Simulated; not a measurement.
**2H-TiBr2 monolayer in a perpendicular field**

Aim: how the 2H-TiBr2 monolayer screens a field along its normal, and what the field does to its bands. A positive field points along +c.

Program: an electronic-structure code. Level of theory: plane-wave DFT, PBE-D4, built-in PAW, in the first sound run; inputs show where later runs differ. Results are calculated unless marked as measured.

### 1. The structure

The cell holds 3 atoms: 2 Br and 1 Ti. Cell: a = 3.614 Å, b = 3.614 Å, c = 21.552 Å, α = 90.0°, β = 90.0°, γ = 120.0°. Vacuum lies along c.

### 2. Relaxation

The starting cell is a guess, so the in-plane lattice and the atoms are relaxed first, with the slab cut off from its images along the normal. The program lengthens the vector along the normal by itself, so c and the volume that it reports differ from the typed ones.

The input, input.yaml:

```yaml
crystal:
  lattice:
    - [3.61416, 0.0, 0.0]
    - [-1.80708, 3.1299543733, 0.0]
    - [0.0, 0.0, 21.5516470347]
  atoms:
    - { symbol: Br, position: [0.3333333333, 0.6666666667, 0.417601494] }
    - { symbol: Ti, position: [0.0, 0.0, 0.5] }
    - { symbol: Br, position: [0.3333333333, 0.6666666667, 0.582398506] }
  periodic: [true, true, false]
kpoints:
  mp_grid: { grid: [12, 12, 1] }
hamiltonian:
  xc: pbe
  dispersion: d4
scf:
  occupations: { method: fermi_dirac, width: 0.05 }
  convergence: { dr2_threshold: 1.0e-09 }
relax:
  f_tol: 0.004
  max_steps: 90
  cell: {}
output:
  write_potential: true
  write_density: true
  volumetric_format: npy
```

Command:

```
$ dft run input.yaml --threads 4 --pin off --max-ram 6144MiB --backend cpu --events-out ev --progress --plain --runs-dir out
```

Numbers of over 12 decimals in the logs are rounded to 6 here.

Output:

```text
Warning: crystal.periodic: the lattice vector that does not repeat stood 0.000° off the slab's normal, 21.552 Å along it as the deck builds it. The run solves the slab on a vector along the normal, 30.903 Å long, with every atom where it was (on the deck's vector they left 18.00 Å outside them, and the widest stretch free of ions among them is 1.78 Å). A fractional position that the run reports is one of the run's ce [...]
Warning: relax.cell: scf.convergence.dr2_threshold = 1e-9 eV is looser than the 1.6335675269e-10 eV advised for a relaxation that steers and ends on the stress (1e-10 eV for each atom of the cell: 3, times the square of relax.cell.stress_2d_tol = 0.05 N/m over 13.6 Å (the atoms' height at the walk's start and 5 Å past either face), 3.690e-2 GPa, over a crystal's default 0.05). What an SCF threshold leaves in a stress goes as its square root, and in the free energy as the threshold itself, and one threshold admits the most on a small cell: [figures from the program's tests cut] Set scf.convergence.dr2_threshold to 1.6335675269e-10 eV or tighter. [rest of the remark cut]
crystal.periodic: the lattice vector that does not repeat stood 0.000° off the slab's normal, 21.552 Å along it as the deck builds it. The run solves the slab on a vector along the normal, 30.903 Å long, with every atom where it was (on the deck's vector they left 18.00 Å outside them, and the widest stretch free of ions among them is 1.78 Å). A fractional position that the run reports is one of the run's cell, which [...]
Engine: dft, aarch64-unknown-linux-gnu
Pseudopotentials: kind: paw
Pseudopotential: Br, paw, valence charge 7, recommended cutoff 420 eV (normal), Br.paw
Pseudopotential: Ti, paw, valence charge 12, recommended cutoff 420 eV (normal), Ti.paw
Functional definition: PBE
  parameter kappa = 0.804
  parameter beta = 0.066725
  exchange = pbe_x(kappa = kappa, mu = beta*pi^2/3)
  correlation = pbe_c(beta = beta)
Crystal: 3 atoms, lattice volume = 349.583 Å³
Basis set: ecut = 420 eV, 6727 PW (Γ), exchange–correlation on 50×50×432 points (8 copies of the dense FFT grid, shifted against one another)
Bands: 17, of which v1, the nominal top of the filled ones, is band 13 counted from 1 (12 counted from 0)
Symmetry: 12 space group operations
Space group: P-6m2 (ITA 187), of the structure as read, at distance tolerance 7.0e-5 Å
k-points: 19 of 144 (time reversal used)
Non-local potential: Br, projectors of the file, l = 0: 2, l = 1: 2, l = 2: 2
Non-local potential: Ti, projectors of the file, l = 0: 3, l = 1: 2, l = 2: 3, l = 3: 1
PAW form: soft (Blöchl's): semilocal exchange-correlation on the pseudo side does not see the compensation charge
PAW one-centre angular grid: Br, 110 points (default); XC on 64 Gauss nodes
PAW one-centre angular grid: Ti, 590 points (default); XC on 64 Gauss nodes
Initial density: superposition of atomic densities (neutral atoms: chi_scale 0, normalization atom), corrected by the library's trained network
Initial wavefunctions: pseudopotential atomic-orbital guess
Functional: x = pbe(κ = 0.804, μ = 0.219515), c = pbe(β = 0.066725)
SCF iter   1: F=—  HF=-8069.779590 eV  |F-HF|=—  |Δ(HF+E_count)|=         —  Δρ=1.93e-3  dr2=7.57e-3  ethr=1.77e-3  ⟨swp⟩=11.5  Hψ=2619  notcnv=0
preconditioner: auto → none  [insulator: Δε(μ)=0.665 eV  Ē_g=7.803 eV  σ=0.050 eV  W_gap=1.00  n_scr=16 (ndim 8)  ℏωp=8.4 eV  f_vac=0.758  D(μ)=0.01/eV (n_scr^D=0)  ε∞_Penn≈2.2]
SCF iter   2: F=—  HF=-8069.782864 eV  |F-HF|=—  |Δ(HF+E_count)|=   3.27e-3  Δρ=1.20e-3  dr2=5.85e-3  ethr=2.91e-5  ⟨swp⟩=3.1  Hψ=929  notcnv=0
SCF iter   3: F=—  HF=-8069.783986 eV  |F-HF|=—  |Δ(HF+E_count)|=   1.12e-3  Δρ=1.00e-3  dr2=6.70e-3  ethr=2.25e-5  ⟨swp⟩=2.9  Hψ=672  notcnv=0
SCF iter   4: F=—  HF=-8069.783533 eV  |F-HF|=—  |Δ(HF+E_count)|=   4.53e-4  Δρ=2.97e-4  dr2=1.26e-4  ethr=2.25e-5  ⟨swp⟩=2.6  Hψ=546  notcnv=0
SCF iter   5: F=—  HF=-8069.783801 eV  |F-HF|=—  |Δ(HF+E_count)|=   2.68e-4  Δρ=6.62e-5  dr2=7.78e-6  ethr=4.86e-7  ⟨swp⟩=3.1  Hψ=674  notcnv=0
SCF iter   6: F=—  HF=-8069.783821 eV  |F-HF|=—  |Δ(HF+E_count)|=   1.98e-5  Δρ=1.75e-5  dr2=5.00e-7  ethr=2.99e-8  ⟨swp⟩=3.1  Hψ=641  notcnv=0
SCF iter   7: F=—  HF=-8069.783889 eV  |F-HF|=—  |Δ(HF+E_count)|=   6.81e-5  Δρ=4.14e-6  dr2=4.69e-8  ethr=1.92e-9  ⟨swp⟩=3.5  Hψ=731  notcnv=0
SCF iter   8: F=-8069.783889 eV  HF=-8069.783889 eV  |F-HF|=1.92e-8  |Δ(HF+E_count)|=   7.93e-8  Δρ=7.10e-7  dr2=7.22e-10  ethr=3.85e-12  ⟨swp⟩=11.9  Hψ=3337  notcnv=0
SCF 1 converged in 8 iterations: F = -8069.783889 eV  dr2 = 7.22e-10
  greatest PAW one-centre occupation: 0.999 electrons in one spin orbital (limit 2), on the Ti atom at site 1 (counted from 0), in its partial waves of l = 0
relax step   1: F+E_penalty+E_count = -8069.78388902 eV  Δ(F+E_penalty+E_count) = +0.000e0 eV  max|allowed force component| = 9.714e-1 eV/Å  Δτ_max = 0.0000 Å  P = -4.811 N/m  Ω = 349.583 Å³  fix = [c, alpha, beta]  reactions: c -0.000 N/m  (8 SCF iters, accepted)
Crystal: 3 atoms, lattice volume = 336.004 Å³
Basis set: ecut = 420 eV, 6517 PW (Γ), exchange–correlation on 50×50×432 points (8 copies of the dense FFT grid, shifted against one another)
Initial density: handed on by an earlier stage of this run
Initial wavefunctions: those handed on with the density
iter 1 solved again at ethr=1.79e-3 eV; its pass at ethr=3.10e-3 eV (dr2=4.65e-1 eV) is discarded
SCF iter   1: F=—  HF=-8070.022846 eV  |F-HF|=—  |Δ(HF+E_count)|=         —  Δρ=7.34e-3  dr2=4.68e-1  ethr=1.79e-3  ⟨swp⟩=1.3  Hψ=3219  notcnv=0
preconditioner: auto → none  [insulator: Δε(μ)=0.596 eV  Ē_g=8.217 eV  σ=0.050 eV  W_gap=0.99  n_scr=16 (ndim 8)  ℏωp=8.6 eV  f_vac=0.771  D(μ)=0.00/eV (n_scr^D=0)  ε∞_Penn≈2.1]
SCF iter   2: F=—  HF=-8070.156127 eV  |F-HF|=—  |Δ(HF+E_count)|=   1.33e-1  Δρ=1.16e-2  dr2=1.10e0  ethr=1.79e-3  ⟨swp⟩=4.4  Hψ=871  notcnv=0  recentre
SCF iter   3: F=—  HF=-8069.945445 eV  |F-HF|=—  |Δ(HF+E_count)|=   2.11e-1  Δρ=1.77e-3  dr2=8.88e-3  ethr=1.79e-3  ⟨swp⟩=3.2  Hψ=784  notcnv=0
SCF iter   4: F=—  HF=-8069.944880 eV  |F-HF|=—  |Δ(HF+E_count)|=   5.65e-4  Δρ=1.13e-3  dr2=5.87e-3  ethr=3.41e-5  ⟨swp⟩=3.0  Hψ=867  notcnv=0
SCF iter   5: F=—  HF=-8069.943791 eV  |F-HF|=—  |Δ(HF+E_count)|=   1.09e-3  Δρ=4.29e-4  dr2=8.24e-4  ethr=2.26e-5  ⟨swp⟩=2.8  Hψ=502  notcnv=0
SCF iter   6: F=—  HF=-8069.943691 eV  |F-HF|=—  |Δ(HF+E_count)|=   9.97e-5  Δρ=1.17e-4  dr2=6.49e-5  ethr=3.17e-6  ⟨swp⟩=3.0  Hψ=637  notcnv=0
SCF iter   7: F=—  HF=-8069.943689 eV  |F-HF|=—  |Δ(HF+E_count)|=   2.54e-6  Δρ=3.23e-5  dr2=4.14e-6  ethr=2.49e-7  ⟨swp⟩=3.3  Hψ=576  notcnv=0
[...]
Crystal: 3 atoms, lattice volume = 320.795 Å³
Basis set: ecut = 420 eV, 6229 PW (Γ), exchange–correlation on 50×50×432 points (8 copies of the dense FFT grid, shifted against one another)
iter 1 solved again at ethr=1.29e-4 eV; its pass at ethr=3.10e-3 eV (dr2=3.34e-2 eV) is discarded
SCF iter   1: F=—  HF=-8070.064548 eV  |F-HF|=—  |Δ(HF+E_count)|=         —  Δρ=2.95e-3  dr2=3.39e-2  ethr=1.29e-4  ⟨swp⟩=2.5  Hψ=3296  notcnv=0
preconditioner: auto → none  [insulator: Δε(μ)=0.849 eV  Ē_g=8.522 eV  σ=0.050 eV  W_gap=1.00  n_scr=16 (ndim 8)  ℏωp=8.8 eV  f_vac=0.761  D(μ)=0.00/eV (n_scr^D=0)  ε∞_Penn≈2.1]
SCF iter   2: F=—  HF=-8070.065405 eV  |F-HF|=—  |Δ(HF+E_count)|=   8.56e-4  Δρ=2.78e-3  dr2=4.65e-2  ethr=1.29e-4  ⟨swp⟩=3.0  Hψ=688  notcnv=0
SCF iter   3: F=—  HF=-8070.058597 eV  |F-HF|=—  |Δ(HF+E_count)|=   6.81e-3  Δρ=1.17e-3  dr2=7.46e-3  ethr=1.29e-4  ⟨swp⟩=3.5  Hψ=799  notcnv=0
SCF iter   4: F=—  HF=-8070.057613 eV  |F-HF|=—  |Δ(HF+E_count)|=   9.84e-4  Δρ=4.88e-4  dr2=5.53e-4  ethr=2.87e-5  ⟨swp⟩=2.3  Hψ=504  notcnv=0
SCF iter   5: F=—  HF=-8070.057598 eV  |F-HF|=—  |Δ(HF+E_count)|=   1.42e-5  Δρ=1.00e-4  dr2=1.26e-5  ethr=2.13e-6  ⟨swp⟩=3.2  Hψ=575  notcnv=0
SCF iter   6: F=—  HF=-8070.057622 eV  |F-HF|=—  |Δ(HF+E_count)|=   2.38e-5  Δρ=2.22e-5  dr2=1.29e-6  ethr=4.83e-8  ⟨swp⟩=3.0  Hψ=667  notcnv=0
SCF iter   7: F=—  HF=-8070.057692 eV  |F-HF|=—  |Δ(HF+E_count)|=   7.01e-5  Δρ=5.44e-6  dr2=1.01e-7  ethr=4.98e-9  ⟨swp⟩=2.7  Hψ=543  notcnv=0
SCF iter   8: F=—  HF=-8070.057692 eV  |F-HF|=—  |Δ(HF+E_count)|=   1.68e-8  Δρ=1.29e-6  dr2=2.32e-9  ethr=3.88e-10  ⟨swp⟩=3.1  Hψ=619  notcnv=0
SCF iter   9: F=-8070.057692 eV  HF=-8070.057692 eV  |F-HF|=1.91e-11  |Δ(HF+E_count)|=   1.46e-9  Δρ=1.31e-7  dr2=3.10e-11  ethr=3.85e-12  ⟨swp⟩=12.2  Hψ=2699  notcnv=0
SCF 3 converged in 9 iterations: F = -8070.057692 eV  dr2 = 3.10e-11
relax step   3: F+E_penalty+E_count = -8070.05769227 eV  Δ(F+E_penalty+E_count) = -1.139e-1 eV  max|allowed force component| = 7.036e-2 eV/Å  Δτ_max = 0.1074 Å  P = -0.817 N/m  Ω = 320.795 Å³  energy of the carried Pulay correction = +5.086e-4 eV  fix = [c, alpha, beta]  reactions: c -0.000 N/m  (9 SCF iters, accepted)
[...]
relax step   4: F+E_penalty+E_count = -8070.06204500 eV  Δ(F+E_penalty+E_count) = -4.353e-3 eV  max|allowed force component| = 1.402e-3 eV/Å  Δτ_max = 0.0006 Å  P = +0.099 N/m  Ω = 315.016 Å³  energy of the carried Pulay correction = +6.161e-4 eV  fix = [c, alpha, beta]  reactions: c +0.000 N/m  (8 SCF iters, accepted)
[...]
relax step   5: F+E_penalty+E_count = -8070.06209631 eV  Δ(F+E_penalty+E_count) = -5.131e-5 eV  max|allowed force component| = 9.559e-4 eV/Å  Δτ_max = 0.0008 Å  P = -0.004 N/m  Ω = 315.687 Å³  energy of the carried Pulay correction = +6.035e-4 eV  fix = [c, alpha, beta]  reactions: c -0.000 N/m  (6 SCF iters, accepted)
Basis set: ecut = 420 eV, 6127 PW (Γ), exchange–correlation on 48×48×432 points (8 copies of the dense FFT grid, shifted against one another)
Initial wavefunctions: pseudopotential atomic-orbital guess (no wavefunctions were taken with the density)
iter 1 solved again at ethr=8.57e-8 eV; its pass at ethr=3.10e-3 eV (dr2=2.23e-5 eV) is discarded
SCF iter   1: F=—  HF=-8070.061219 eV  |F-HF|=—  |Δ(HF+E_count)|=         —  Δρ=4.05e-5  dr2=6.66e-7  ethr=8.57e-8  ⟨swp⟩=7.1  Hψ=4628  notcnv=0
preconditioner: auto → none  [insulator: Δε(μ)=0.824 eV  Ē_g=8.498 eV  σ=0.050 eV  W_gap=1.00  n_scr=16 (ndim 8)  ℏωp=8.9 eV  f_vac=0.762  D(μ)=0.00/eV (n_scr^D=0)  ε∞_Penn≈2.1]
SCF iter   2: F=—  HF=-8070.061241 eV  |F-HF|=—  |Δ(HF+E_count)|=   2.22e-5  Δρ=2.01e-5  dr2=1.80e-7  ethr=2.56e-9  ⟨swp⟩=3.2  Hψ=744  notcnv=0
SCF iter   3: F=—  HF=-8070.061242 eV  |F-HF|=—  |Δ(HF+E_count)|=   6.07e-7  Δρ=6.57e-6  dr2=1.46e-7  ethr=6.92e-10  ⟨swp⟩=3.3  Hψ=660  notcnv=0
SCF iter   4: F=—  HF=-8070.061242 eV  |F-HF|=—  |Δ(HF+E_count)|=   1.05e-8  Δρ=2.95e-6  dr2=6.73e-8  ethr=5.61e-10  ⟨swp⟩=2.2  Hψ=564  notcnv=0
SCF iter   5: F=-8070.061242 eV  HF=-8070.061242 eV  |F-HF|=9.40e-10  |Δ(HF+E_count)|=   8.65e-9  Δρ=9.41e-7  dr2=9.36e-10  ethr=3.85e-12  ⟨swp⟩=14.1  Hψ=3343  notcnv=0
SCF 6 converged in 5 iterations: F = -8070.061242 eV  dr2 = 9.36e-10
relax step   6: F+E_penalty+E_count = -8070.06124202 eV  Δ(F+E_penalty+E_count) = +8.543e-4 eV  max|allowed force component| = 8.260e-4 eV/Å  Δτ_max = 0.0000 Å  P = +0.002 N/m  Ω = 315.687 Å³  fix = [c, alpha, beta]  reactions: c +0.000 N/m  stress off target by 2.21e-3 N/m on what of the cell is left free  SCF on the basis re-selected at this cell (its energy is not comparable with the rows above)  (5 SCF iters)
basis re-selected at this cell: Δ(F+E_penalty+E_count) = +8.543e-4 eV, ΔP = +0.006 N/m vs the last step (what re-selecting the basis moved, of the pressure what is left beyond the Pulay correction that the steps carried, after the strain that the cell walked since its last selection, with what the two solves' SCF thresholds leave and, on support functions, any second-order correction that the steps lacked; it is no measure of the basis error at this ecutwfc). The dense FFT grid was sized anew with the basis: this SCF ran on 24×24×216 points, the steps before it on 25×25×216, so part of this shift can come from that change (see relax.cell in the input reference). [rest of the remark cut]
SCF converged after 5 iterations
Free energy (F): -8070.061242 eV
Harris-Foulkes:  -8070.061242 eV  (|F-HF|=9.40e-10)
Internal energy: -8070.061213 eV  (E = F + TS)
E sigma→0 (E₀):  -8070.061227 eV
Entropy (-TS):   -0.000029 eV (-0.010 meV/atom)
Fermi energy:    -3.502916 eV
--- Per-component energies (eV) ---
  E_band       = -545.278310
  E_kinetic    = 540.817197
  E_local      = -38385.171570  (includes V_loc(G=0)·N_el)
  E_nonlocal   = 150.304656
  E_hartree    = 18836.741529
  E_xc         = -626.980785
  E_vxc        = -329.953188  (∫ρ·V_xc dr)
  E_paw        = -5541.550730  (= ΣΔE_a)
  E_vpaw       = -194.760513  (= ΣTr[D̂ρ^β])
  E_aug_tail   = 0.000100  (compensation charges beyond the density's cutoff)
  E_ewald      = 16956.429733
  E_disp       = -0.651341  (pairwise vdW)
  E_smearing   = -0.000029  (= −TS)
  E_closure    = -0.000000  (closes the sum)
  Σ components = -8070.061242   (vs F -8070.061242, Δ=0.00e0)
--- Forces (eV/Å), atoms counted from 1 ---
  atom   1  Br     0.00000000    -0.00000000     0.00082596
  atom   2  Ti    -0.00000000     0.00000000     0.00000000
  atom   3  Br     0.00000000    -0.00000000    -0.00082596
  max |Σ_I F_I| component: 3.12e-17 eV/Å
--- 2D stress c σ (N/m, compression-positive) ---
        0.002213       0.000000      -0.000000
        0.000000       0.002213       0.000000
       -0.000000       0.000000       0.000000
  P = ½ c Tr σ = 0.0022 N/m
--- Band table (eV; the first three rows and the last of 19) ---
  k-point 0: bands = [... 9 lower, -7.2332, -6.8175, -6.8175, -4.1307, -2.8464, -2.8464, -2.7055, -2.7055]
  k-point 1: bands = [... 9 lower, -7.2484, -7.0877, -6.9243, -4.1439, -2.9266, -2.8478, -2.7463, -2.6171]
  k-point 2: bands = [... 9 lower, -7.6978, -7.2949, -7.1890, -4.2368, -2.9988, -2.8252, -2.7318, -2.4097]
  k-point 18: bands = [... 9 lower, -9.3216, -9.1917, -7.9043, -3.8553, -2.8258, -2.3200, -2.0499, -1.6429]
  the weakly bound empty levels are not read free of the cell's end (no_gap_told)
--- Relaxed structure (5 steps of the walk, 5 accepted, 1 SCFs on fresh bases) ---
  F+E_penalty+E_count = -8070.06124202 eV   max|allowed force component| = 8.260e-4 eV/Å   (the final SCF, on the basis selected at the relaxed cell)
  cell:  # Å, volume = 315.6870 Å³
    - [3.434477, 0, 0]
    - [-1.717239, 2.974345, 0]
    - [0, 0, 30.903294]
  atoms:
    - { symbol: Br, position: [0.333333, 0.666667, 0.294033] }
    - { symbol: Ti, position: [0, -2.878355989888596e-17, 0.348695] }
    - { symbol: Br, position: [0.333333, 0.666667, 0.403357] }
```

Wall time 22 s (4 threads of Arm Neoverse V1, shared host); peak memory 0.59 GiB.

Step by step:

| step | energy less that of the first step (eV) | largest force component (eV/Å) | volume (Å³) |
| --- | --- | --- | --- |
| 1 | 0.0000 | 0.9714 | 349.58 |
| 2 | -0.1599 | 0.8335 | 336.00 |
| 3 | -0.2738 | 0.0704 | 320.79 |
| 4 | -0.2782 | 0.0014 | 315.02 |
| 5 | -0.2782 | 0.0010 | 315.69 |
| 6* | -0.2774 | 0.0008 | 315.69 |

Relaxation steps marked * repeat the geometry before them on a plane-wave basis chosen anew for their cell, so energy and pressure can jump there.

The run keeps the 12 symmetry operations that it works with, so distortions that break them were not tested.

| cell as run | before | after | change |
| --- | --- | --- | --- |
| a (Å) | 3.614 | 3.434 | -5.0 % |
| b (Å) | 3.614 | 3.434 | -5.0 % |

The atoms that moved most (Å, along periodic axes as changes of fractional coordinates times the final cell, across vacuum about the mean position):

| atom | dx | dy | dz | length |
| --- | --- | --- | --- | --- |
| Br3 | 0.000 | 0.000 | -0.087 | 0.087 |
| Br1 | 0.000 | 0.000 | 0.087 | 0.087 |

Final coordinates:

```xyz
3
Lattice="3.4345 0.0000 0.0000 -1.7172 2.9743 0.0000 0.0000 0.0000 30.9033" Properties=species:S:1:pos:R:3
Br    0.0000    1.9829    9.0866
Ti    0.0000    0.0000   10.7758
Br    0.0000    1.9829   12.4651
```

The lattice constant a goes from 3.614 to 3.434 Å.

(Continued in part 2 of 4.)

[Logs are printed without paths, hosts, clocks, repeated set-up lines and the standing remarks that a program may print on its own settings, such as how far it seeks lower states.]

[Hosts, paths, dates, database ids (printed as entryN), source tags and the programs' standing remarks are cut or masked in the printed files.]

[Maps of the electrostatic potential energy from the program leave out the sawtooth potential of an applied field or a dipole correction, so their vacuum need not be flat; planar profiles and work functions include it.]
